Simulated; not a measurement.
# Phonon-limited resistivity of CoSi2 (Fm-3m)

Aim: how strongly do electrons couple to phonons in CoSi2 (Fm-3m), and what resistivity does that give?

Method: DFT PBE, scalar-relativistic, plane waves, PAW.

## (1) Set-up

It takes space group Fm-3m (No. 225, cubic). The conventional cell has a = 5.356 Å, b = 5.356 Å, c = 5.356 Å, α = 90.00°, β = 90.00°, γ = 90.00°. Nearest to Co lie 8 Si at 2.32 Å. Si has 4 Co at 2.32 Å nearest. Farther neighbours are not listed.

As a file:

```cif
data_structure
_symmetry_space_group_name_H-M 'P 1'
_symmetry_Int_Tables_number 1
_cell_length_a 3.7873
_cell_length_b 3.7873
_cell_length_c 3.7873
_cell_angle_alpha 60.000
_cell_angle_beta 60.000
_cell_angle_gamma 60.000
_cell_volume 38.41
loop_
_atom_site_label
_atom_site_type_symbol
_atom_site_fract_x
_atom_site_fract_y
_atom_site_fract_z
_atom_site_occupancy
Co1 Co 0.00000 0.00000 0.00000 1
Si2 Si 0.25000 0.25000 0.25000 1
Si3 Si 0.75000 0.75000 0.75000 1
```

## (2) A first look on a coarse mesh

A single point on a coarse mesh shows the starting pressure, whether the crystal is a metal and what a step costs.

input.yaml

```yaml
crystal:
  lattice:
    - [0.0, 2.678, 2.678]
    - [2.678, 0.0, 2.678]
    - [2.678, 2.678, 0.0]
  atoms:
    - { symbol: Co, position: [0.0, 0.0, 0.0] }
    - { symbol: Si, position: [0.25, 0.25, 0.25] }
    - { symbol: Si, position: [0.75, 0.75, 0.75] }
kpoints:
  mp_grid: { grid: [6, 6, 6] }
hamiltonian:
  xc: pbe
scf:
  occupations: { method: gaussian, width: 0.1 }
output:
  forces: true
  stress: true
  eigenvalues: true
```

On the command line:

```
$ dft run input.yaml --threads 8 --pin off --max-ram 16384MiB --backend cpu --events-out ev --progress --plain --runs-dir out
```

Numbers of over 12 decimals in the logs are rounded to 6 here.

The log of the run:

```text
[the first part of the log is left out]
E sigma→0 (E₀):  -6399.165923 eV
Entropy (-TS):   -0.008633 eV (-2.878 meV/atom)
Fermi energy:    13.014867 eV
--- Per-component energies (eV) ---
  E_band       = -284.044202
  E_kinetic    = 547.509255
  E_local      = -4096.287880  (includes V_loc(G=0)·N_el)
  E_nonlocal   = 501.350390
  E_hartree    = 1782.334184
  E_xc         = -274.085315
  E_vxc        = -305.236472  (∫ρ·V_xc dr)
  E_paw        = -2541.495957  (= ΣΔE_a)
  E_vpaw       = -496.057614  (= ΣTr[D̂ρ^β])
  E_aug_tail   = 0.000153  (compensation charges beyond the density's cutoff)
  E_ewald      = -2318.486437
  E_smearing   = -0.008633  (= −TS)
  E_closure    = -0.000000  (closes the sum)
  Σ components = -6399.170240   (vs F -6399.170240, Δ=0.00e0)
--- Forces (eV/Å), atoms counted from 1 ---
  atom   1  Co    -0.00000000     0.00000000    -0.00000000
  atom   2  Si    -0.00000000     0.00000000     0.00000000
  atom   3  Si    -0.00000000     0.00000000     0.00000000
  max |Σ_I F_I| component: 7.40e-17 eV/Å
--- Stress (GPa, compression-positive) ---
        0.427962       0.000000      -0.000000
        0.000000       0.427962      -0.000000
       -0.000000       0.000000       0.427962
  P = ⅓ Tr σ = 0.4280 GPa (4.280 kbar)
--- Band table (eV; the first three rows and the last of 16) ---
  k-point 0: bands = ["-81.8599", "-45.1756", "-45.1756", "-45.1756", "-0.2557", "8.8020", "8.8020", "8.8020", "10.9844", "10.9844", "13.6399", "16.3085", "16.3085", "16.3085", "16.3232", "16.3232", "16.3232"]
  k-point 1: bands = ["-81.8599", "-45.1762", "-45.1757", "-45.1757", "0.1648", "7.8379", "8.9436", "8.9436", "10.8817", "10.8817", "13.0631", "14.6717", "14.8310", "14.8310", "17.2217", "17.2217", "17.9132"]
  k-point 2: bands = ["-81.8599", "-45.1774", "-45.1759", "-45.1759", "1.3910", "5.7089", "9.2075", "9.2075", "10.9087", "10.9087", "11.2821", "13.3371", "13.3371", "15.4814", "16.5202", "16.5202", "17.2498"]
  k-point 15: bands = ["-81.8598", "-45.1776", "-45.1769", "-45.1765", "4.2510", "5.4209", "6.2058", "7.7073", "10.1470", "10.8210", "10.9413", "11.4248", "12.0571", "15.3470", "17.2908", "18.1418", "21.3446"]
```

Elapsed: 0.27 s, on 8 threads of Arm Neoverse V2, shared host; peak memory 0.31 GiB; 1 s of CPU time.

This run has no spin polarisation, although Co can carry a moment.

Numbers from this step:

- pressure: 0.4280 GPa
- volume per atom: 12.80 Å³
- metallic on mesh: yes
- gap on the k-mesh: 0 eV

The start is at 0.43 GPa on this mesh and has no gap.

## (3) Relaxation

Lattice constant and positions set the bands and the force constants, so the cell is relaxed first.

input.yaml, as its differences from that of step 2:

```diff
@@ -10,3 +10,3 @@
 kpoints:
-  mp_grid: { grid: [6, 6, 6] }
+  mp_grid: { grid: [10, 10, 10] }
 hamiltonian:
@@ -19 +19,6 @@
   eigenvalues: true
+relax:
+  adjacent_minimum: "off"
+  f_tol: 0.005
+  max_steps: 80
+  cell: { stress_tol: 0.05 }
```

The log of the run:

```text
[...]
Crystal: 3 atoms, lattice volume = 38.412 Å³
Basis set: ecut = 420 eV, 749 PW (Γ), exchange–correlation on 54×54×54 points (8 copies of the dense FFT grid, shifted against one another)
Bands: 17, of which v1, the nominal top of the filled ones, is band 13 counted from 1 (12 counted from 0)
Symmetry: 48 space group operations
[...]
k-points: 47 of 1000
[...]
SCF iter   1: F=—  HF=-6399.179725 eV  |F-HF|=—  |Δ(HF+E_count)|=         —  Δρ=7.02e-3  dr2=1.84e-2  ethr=1.77e-3  ⟨swp⟩=5.1  Hψ=4116  notcnv=0
[...]
SCF iter   7: F=-6399.178530 eV  HF=-6399.178530 eV  |F-HF|=3.94e-8  |Δ(HF+E_count)|=   3.12e-7  Δρ=1.41e-5  dr2=4.72e-8  ethr=4.00e-10  ⟨swp⟩=5.0  Hψ=3431  notcnv=0
SCF 1 converged in 7 iterations: F = -6399.178530 eV  dr2 = 4.72e-8
[...]
relax step   1: F+E_penalty+E_count = -6399.17852995 eV  Δ(F+E_penalty+E_count) = +0.000e0 eV  max|allowed force component| = 2.313e-17 eV/Å  Δτ_max = 0.0000 Å  P = +0.369 GPa  Ω = 38.412 Å³  (7 SCF iters, dr2 threshold 1.00e-7 eV, accepted)
Crystal: 3 atoms, lattice volume = 38.457 Å³
[...]
iter 1 solved again at ethr=1.28e-8 eV; its pass at ethr=3.10e-3 eV (dr2=3.21e-6 eV) is discarded
[...]
SCF iter   6: F=-6399.178584 eV  HF=-6399.178584 eV  |F-HF|=1.67e-10  |Δ(HF+E_count)|=   2.14e-9  Δρ=8.38e-7  dr2=3.85e-10  ethr=6.34e-11  ⟨swp⟩=2.0  Hψ=2355  notcnv=0
SCF 2 converged in 6 iterations: F = -6399.178584 eV  dr2 = 3.85e-10
relax step   2: F+E_penalty+E_count = -6399.17858446 eV  Δ(F+E_penalty+E_count) = -5.451e-5 eV  max|allowed force component| = 4.318e-17 eV/Å  Δτ_max = 0.0000 Å  P = +0.155 GPa  Ω = 38.457 Å³  energy of the carried Pulay correction = -2.007e-5 eV  (6 SCF iters, dr2 threshold 3.00e-7 eV, accepted)
Crystal: 3 atoms, lattice volume = 38.490 Å³
[...]
SCF iter   6: F=-6399.178586 eV  HF=-6399.178586 eV  |F-HF|=1.04e-10  |Δ(HF+E_count)|=   1.19e-9  Δρ=5.82e-7  dr2=1.63e-10  ethr=3.28e-11  ⟨swp⟩=2.1  Hψ=2549  notcnv=0
SCF 3 converged in 6 iterations: F = -6399.178586 eV  dr2 = 1.63e-10
relax step   3: F+E_penalty+E_count = -6399.17858589 eV  Δ(F+E_penalty+E_count) = -1.431e-6 eV  max|allowed force component| = 1.326e-16 eV/Å  Δτ_max = 0.0000 Å  P = +0.000 GPa  Ω = 38.490 Å³  energy of the carried Pulay correction = -3.461e-5 eV  (6 SCF iters, dr2 threshold 6.01e-8 eV, accepted)
[...]
SCF iter   1: F=—  HF=-6399.178643 eV  |F-HF|=—  |Δ(HF+E_count)|=         —  Δρ=9.38e-6  dr2=4.93e-9  ethr=7.70e-7  ⟨swp⟩=3.0  Hψ=6084  notcnv=0
eigensolver tolerance schedule: the retry pair's looser diagonalisation over-reported the residual by 39094.76 of it (diagonalisation noise at an unbounded share of the residual, at the tolerance the schedule requests for it); recorded, not acted on — ethr = c·dr2/N_el stays at c = 1.0e-1
SCF iter   2: F=—  HF=-6399.178637 eV  |F-HF|=—  |Δ(HF+E_count)|=   6.55e-6  Δρ=7.86e-6  dr2=8.33e-9  ethr=1.97e-11  ⟨swp⟩=3.0  Hψ=1664  notcnv=0
[...]
SCF iter   6: F=-6399.178637 eV  HF=-6399.178637 eV  |F-HF|=9.09e-13  |Δ(HF+E_count)|=  2.73e-12  Δρ=3.70e-8  dr2=7.10e-13  ethr=1.00e-12  ⟨swp⟩=4.0  Hψ=3173  notcnv=0
SCF 4 converged in 6 iterations: F = -6399.178637 eV  dr2 = 7.10e-13
relax step   4: F+E_penalty+E_count = -6399.17863672 eV  Δ(F+E_penalty+E_count) = -5.083e-5 eV  max|allowed force component| = 8.943e-17 eV/Å  Δτ_max = 0.0000 Å  P = +0.002 GPa  Ω = 38.490 Å³  stress off target by 1.87e-3 GPa  SCF on the basis re-selected at this cell (its energy is not comparable with the rows above)  (6 SCF iters)
basis re-selected at this cell: Δ(F+E_penalty+E_count) = -5.083e-5 eV, ΔP = +0.002 GPa vs the last step (what re-selecting the basis moved, of the pressure what is left beyond the Pulay correction that the steps carried, after the strain that the cell walked since its last selection, with what the two solves' SCF thresholds leave and, on support functions, any second-order correction that the steps lacked; it is no m [...]
SCF converged after 6 iterations
Free energy (F): -6399.178637 eV
[...]
Internal energy: -6399.174902 eV  (E = F + TS)
E sigma→0 (E₀):  -6399.176770 eV
Entropy (-TS):   -0.003734 eV (-1.245 meV/atom)
Fermi energy:    12.843521 eV
[...]
--- Stress (GPa, compression-positive) ---
        0.001872      -0.000000       0.000000
       -0.000000       0.001872      -0.000000
       -0.000000      -0.000000       0.001872
  P = ⅓ Tr σ = 0.0019 GPa (0.019 kbar)
--- Band table (eV; the first three rows and the last of 47) ---
  k-point 0: bands = [... 9 lower, 10.9500, 13.5886, 16.2747, 16.2747, 16.2747, 16.2764, 16.2764, 16.2764]
  k-point 1: bands = [... 9 lower, 10.9054, 13.6571, 14.6646, 15.3797, 15.3797, 17.1696, 17.1696, 18.0740]
  k-point 2: bands = [... 9 lower, 10.8232, 12.5875, 14.4936, 14.4936, 14.8088, 17.0096, 17.0096, 17.6874]
  k-point 46: bands = [... 9 lower, 10.7154, 10.9050, 11.3994, 12.1199, 15.7097, 17.4096, 17.8740, 20.4108]
--- Relaxed structure (3 steps of the walk, 3 accepted, 1 SCFs on fresh bases) ---
  F+E_penalty+E_count = -6399.17863672 eV   max|allowed force component| = 8.943e-17 eV/Å   (the final SCF, on the basis selected at the relaxed cell)
  cell:  # Å, volume = 38.4901 Å³
    - [0, 2.679824, 2.679824]
    - [2.679824, 0, 2.679824]
    - [2.679824, 2.679824, 0]
  atoms:
    - { symbol: Co, position: [0, 0, 0] }
    - { symbol: Si, position: [0.25, 0.25, 0.25] }
    - { symbol: Si, position: [0.75, 0.75, 0.75] }
```

It took 1.4 s on 8 threads; peak memory 0.37 GiB; 7.8 s of CPU time.

Little changed from the start: no atom moved by 0.005 Å and no cell edge by 0.1 %.

Numbers from this step:

| Item | Value |
| --- | --- |
| pressure | 0.001872 GPa |
| volume per atom | 12.83 Å³ |

The largest force is now zero by symmetry and the largest stress component 0.0019 GPa, small enough for phonons.

## (4) Phonons: q 2×2×2, k 6×6×6

Couplings are defined for a stable lattice alone, so phonons come first.

input.yaml

```yaml
crystal:
  lattice:
    - [0.0, 2.6798236633, 2.6798236633]
    - [2.6798236633, 0.0, 2.6798236633]
    - [2.6798236633, 2.6798236633, 0.0]
  atoms:
    - { symbol: Co, position: [0.0, 0.0, 0.0] }
    - { symbol: Si, position: [0.25, 0.25, 0.25] }
    - { symbol: Si, position: [0.75, 0.75, 0.75] }
kpoints:
  mp_grid: { grid: [6, 6, 6] }
hamiltonian:
  xc: pbe
scf:
  occupations: { method: methfessel_paxton, width: 0.2 }
output:
  eigenvalues: true
phonons:
  method: dfpt
  qmesh: [2, 2, 2]
  temperatures: { t_max: 1000, t_step: 50 }
  qpath:
    path:
      - [[0.0, 0.0, 0.0], [0.5, 0.0, 0.5], [0.625, 0.25, 0.625]]
      - [[0.375, 0.375, 0.75], [0.0, 0.0, 0.0], [0.5, 0.5, 0.5], [0.5, 0.25, 0.75], [0.5, 0.0, 0.5]]
    npoints: 10
```

The log of the run:

```text
[...]
Crystal: 3 atoms, lattice volume = 38.490 Å³
Basis set: ecut = 420 eV, 749 PW (Γ), exchange–correlation on 54×54×54 points (8 copies of the dense FFT grid, shifted against one another)
Bands: 17, of which v1, the nominal top of the filled ones, is band 13 counted from 1 (12 counted from 0)
Symmetry: 48 space group operations
k-points: 16 of 216
[...]
SCF iter   1: F=—  HF=-6399.168845 eV  |F-HF|=—  |Δ(HF+E_count)|=         —  Δρ=5.17e-3  dr2=1.12e-2  ethr=1.77e-3  ⟨swp⟩=4.9  Hψ=1352  notcnv=0
[...]
SCF iter   9: F=-6399.168388 eV  HF=-6399.168388 eV  |F-HF|=0.00e0  |Δ(HF+E_count)|=  9.09e-13  S|Δr|=    0.00e0  Δρ=4.19e-8  dr2=4.49e-13  ethr=1.00e-12  ⟨swp⟩=6.2  Hψ=1107  notcnv=0
SCF 1 converged in 9 iterations: F = -6399.168388 eV  dr2 = 4.49e-13
[...]
phonons: the bands overlap, so this run is a metal and interpolates without the dipole-dipole term. If the crystal is really an insulator or semiconductor, its LO-TO splitting is missing
NSCF: frozen V_eff on 16 k-points
[...]
DFPT response loops at q = (0, 0, 0) (fractional): preconditioner auto → Kerker (q_TF=auto, 2.539 Å⁻¹) (partly filled bands, converged f_vac=0.000); β = 1.00, the filter's whole step (`scf.mixing.beta` (0.50) is not read by the response loops under this deck's `scf.mixing.preconditioner`; to damp them name `kerker` or `kerker_dos`, under which they read `scf.mixing.beta`, and type it under 1.00, their step now; both keys bind the ground state too); Broyden in place of MSR1
[...]
SCF converged after 9 iterations
Stability not checked: this state was not tested for a lower state beside it, because cold or Methfessel-Paxton smearing, or corrected tetrahedra, fill the levels in a way that the test cannot read (fill_not_monotonic; see scf.lower_state_search)
Free energy (F): -6399.168388 eV
[...]
Internal energy: -6399.164482 eV  (E = F + TS)
E sigma→0 (E₀):  -6399.167412 eV
Entropy (-TS):   -0.003907 eV (-1.302 meV/atom)
Fermi energy:    12.974448 eV
[...]
--- Band table (eV; the first three rows and the last of 16) ---
  k-point 0: bands = [... 9 lower, 10.9599, 13.5863, 16.2748, 16.2748, 16.2748, 16.2833, 16.2833, 16.2833]
  k-point 1: bands = [... 9 lower, 10.8573, 13.0297, 14.6234, 14.7959, 14.7959, 17.1808, 17.1808, 17.8709]
  k-point 2: bands = [... 9 lower, 10.8837, 11.2545, 13.3041, 13.3041, 15.4370, 16.4816, 16.4816, 17.2035]
  k-point 15: bands = [... 9 lower, 10.7954, 10.9159, 11.3986, 12.0284, 15.3062, 17.2560, 18.0997, 21.3040]
--- Phonons (Γ-DFPT): 2 representative perturbations + reference (Σ response iterations 6) ---
  ASR residual: 3.264e-5 → 0.000e0 eV/Å²; symmetrization residual: 2.063e-6 eV/Å²
  ASR residual per site (eV/Å²): 3.26e-5 1.44e-6 1.44e-6
  Γ frequencies (cm⁻¹): 0.00 0.00 0.00 322.27 322.27 322.27 328.96 328.96 328.96
--- Phonons (arbitrary-q DFPT): 3 irreducible q on the 2×2×2 mesh ---
  q = [0.0000, 0.0000, 0.0000] (star 1, of the zone-centre solve; hermiticity 3.60e-7, symmetrization 7.88e-13): -0.00 0.00 0.00 322.27 322.27 322.27 328.96 328.96 328.96
  q = [0.0000, 0.0000, -0.5000] (star 4, 2 solved perturbations on 68 of 216 k-point pairs; hermiticity 1.99e-7, symmetrization 1.49e-12): 112.11 112.11 295.84 310.68 310.68 336.79 343.62 352.45 352.45
  q = [0.0000, -0.5000, -0.5000] (star 3, 4 solved perturbations in 152 linear systems a pass and spin channel, the states on 46 of 216 k-point pairs; hermiticity 1.95e-8, symmetrization 3.06e-13): 175.90 175.90 260.60 264.70 268.41 268.41 324.52 371.43 371.43
  sum rule: each row above includes the acoustic sum rule's correction from the zone centre's row sums; it moved no ω² by more than (0.39 cm⁻¹)²
  mesh force constants: q→R imaginary residual 2.38e-17; ASR residual 3.264e-5 → 0.000e0 eV/Å²; symmetrization residual 1.066e-14 eV/Å²
  interpolated dispersion: 62 rows × 9 modes
  density of states and harmonic sums: on the 20×20×20 q-mesh, interpolated from the force constants of a 2×2×2 supercell (no non-analytic term)
  largest difference from the sums on the solved wave vectors: F 6.02e-2 eV, S 9.25e-5 and C_V 3.23e-5 eV/K
  zero-point energy: 0.153415 eV/cell   skipped modes (ω ≤ 0): 3   left out of the sums: 4.17e-5 of the cell's modes: C_V's classical limit lies that fraction below 3 k_B per atom; for a crystal, a wire or a layer, F and S can be off by more, and a phonons.interpolated_qmesh denser along its periods is the remedy for the sampling
```

Wall time 3.9 s (8 threads); peak memory 0.48 GiB; 25 s of CPU time.

This step gave:

```yaml
zero_point_energy: 0.1534 eV/cell
share_of_imaginary_modes_in_the_plain_interpolation_between_solved_wavevectors: 0
highest_frequency_solved_or_plainly_interpolated: 371.4 cm⁻¹
debye_temperature_second_moment: 534 K
```

Solved on the 2×2×2 mesh alone; all other wavevectors are interpolated. Phonon branches along the path, in cm⁻¹:

| point | branch 1 | branch 2 | branch 3 | branch 4 | branch 5 | branch 6 | branch 7 | branch 8 | branch 9 |
| --- | --- | --- | --- | --- | --- | --- | --- | --- | --- |
| Γ | 0 | 0 | 0 | 322 | 322 | 322 | 329 | 329 | 329 |
| halfway | 120 | 120 | 178 | 299 | 300 | 300 | 340 | 362 | 362 |
| X | 176 | 176 | 261 | 265 | 268 | 268 | 324 | 371 | 371 |
| halfway | 171 | 189 | 246 | 264 | 271 | 291 | 328 | 369 | 370 |
| U | 157 | 216 | 225 | 273 | 278 | 316 | 335 | 363 | 365 |
| jump to K | 157 | 216 | 225 | 273 | 278 | 316 | 335 | 363 | 365 |
| halfway | 84 | 135 | 209 | 302 | 309 | 314 | 341 | 356 | 364 |
| Γ | 0 | 0 | 0 | 322 | 322 | 322 | 329 | 329 | 329 |
| halfway | 80 | 80 | 194 | 312 | 313 | 313 | 344 | 344 | 361 |
| L | 112 | 112 | 296 | 311 | 311 | 337 | 344 | 352 | 352 |
| halfway | 136 | 167 | 264 | 290 | 292 | 336 | 341 | 352 | 362 |
| W | 182 | 214 | 214 | 271 | 272 | 337 | 339 | 339 | 370 |
| halfway | 179 | 189 | 239 | 265 | 271 | 303 | 330 | 364 | 371 |
| X | 176 | 176 | 261 | 265 | 268 | 268 | 324 | 371 | 371 |

The phonon branches as a text plot (rows in cm⁻¹):

```
    364 |    *********************          ****    *************
    348 |  **               *********    ***************** **
    333 |************ *******    **********     ****************
    317 |****        *   **  **********************         **  *
    302 |    ***        *    *******             *****        *
    286 |       **     *   ****                 *  ** ***      *
    271 |         *********                    *     **  ********
    255 |           ***                       *        *       **
    240 |         **   **  *****                        *    **
    224 |        *       **                  *           * **
    209 |       *        ***    *                        ***
    193 |              **   *               *           *   **
    178 |      *    ****     **  *                     * ********
    162 |         **    ***    *           *          * *
    147 |    **  *         *                         * *
    132 |       *           *   * **               ****
    116 |   *  *             **  *        *     *****
    101 |    **                *    *         **
     85 |  **                   * **     *  **
     70 |                        *         *
     54 |  *                      ****    *
     39 | *                         *   **
     23 | *                          *  *
      8 |*                            **
         Γ           X  U|K            Γ         L        W     X
```

Lowest modes at the softest wavevector of the mesh. Modes at q = (0.500, 0.000, 0.000), with each element's share of the kinetic energy:

| mode | frequency (cm⁻¹) | Co % | Si % |
| --- | --- | --- | --- |
| 1 | 112.1 | 66 | 34 |
| 2 | 112.1 | 66 | 34 |
| 3 | 295.8 | 87 | 13 |
| 4 | 310.7 | 0 | 100 |
| 5 | 310.7 | 0 | 100 |
| 6 | 336.8 | 13 | 87 |

Displacements in mode 1 (112.1 cm⁻¹), the largest set to 1, in the home cell (x, y, z of the real part, then of the imaginary part):
```
Co1  0.22 -0.78  1.00 -0.05 -0.03 -0.01
Si2  0.16 -0.57  0.73 -0.03 -0.02 -0.01
Si3 -0.16  0.57 -0.73  0.03  0.02  0.01
```

Displacements in mode 4 (310.7 cm⁻¹), the largest set to 1, in the home cell (x, y, z of the real part, then of the imaginary part):
```
Co1  0.00  0.00  0.00  0.00  0.00  0.00
Si2 -0.52  0.48 -1.00  0.07  0.07  0.00
Si3 -0.52  0.48 -1.00  0.07  0.07  0.00
```

Among the solved wavevectors the lowest mode, translations apart, is 112 cm⁻¹, so these are real on this k mesh.

(Part 1 of 3 ends here.)

[Logs are printed without paths, hosts, clocks, repeated set-up lines and the standing remarks that a program may print on its own settings, such as how far it seeks lower states.]

[Hosts, paths, dates, database ids (printed as entryN), source tags and the programs' standing remarks are cut or masked in the printed files.]
